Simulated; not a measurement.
```
ZrC (model cell, started as CsCl type): the cell at rest
1.0
     2.87054    0.00000    0.00000
     0.00000    2.87054    0.00000
     0.00000    0.00000    2.87054
Zr C
1 1
Direct
  0.00000 0.00000 0.00000
  0.50000 0.50000 0.50000
# method: DFT LDA, scalar-relativistic, plane waves, PAW
# program: unnamed code
# settings of one run: cutoff 420 eV, 12×12×12 k-mesh, Methfessel-Paxton occupations, smearing width 0.15 eV
# cost: 4 runs, 5 s in all on 4 threads of Arm Neoverse V2, shared host (the runs of this entry)
# notes: The structure was built from a prototype and need not be the compound’s stable phase. The starting cell was built on a prototype and not taken from a measurement, so the phase need not exist.
# space group after relaxation (within 0.01 Å): Pm-3m
# lattice constant a: 2.871 Å
# lattice constant b: 2.871 Å
# lattice constant c: 2.871 Å
# volume per atom: 11.8 Å³
```

[Logs are printed without paths, hosts, clocks, repeated set-up lines and the standing remarks that a program may print on its own settings, such as how far it seeks lower states.]

[Hosts, paths, dates, database ids (printed as entryN), source tags and the programs' standing remarks are cut or masked in the printed files.]
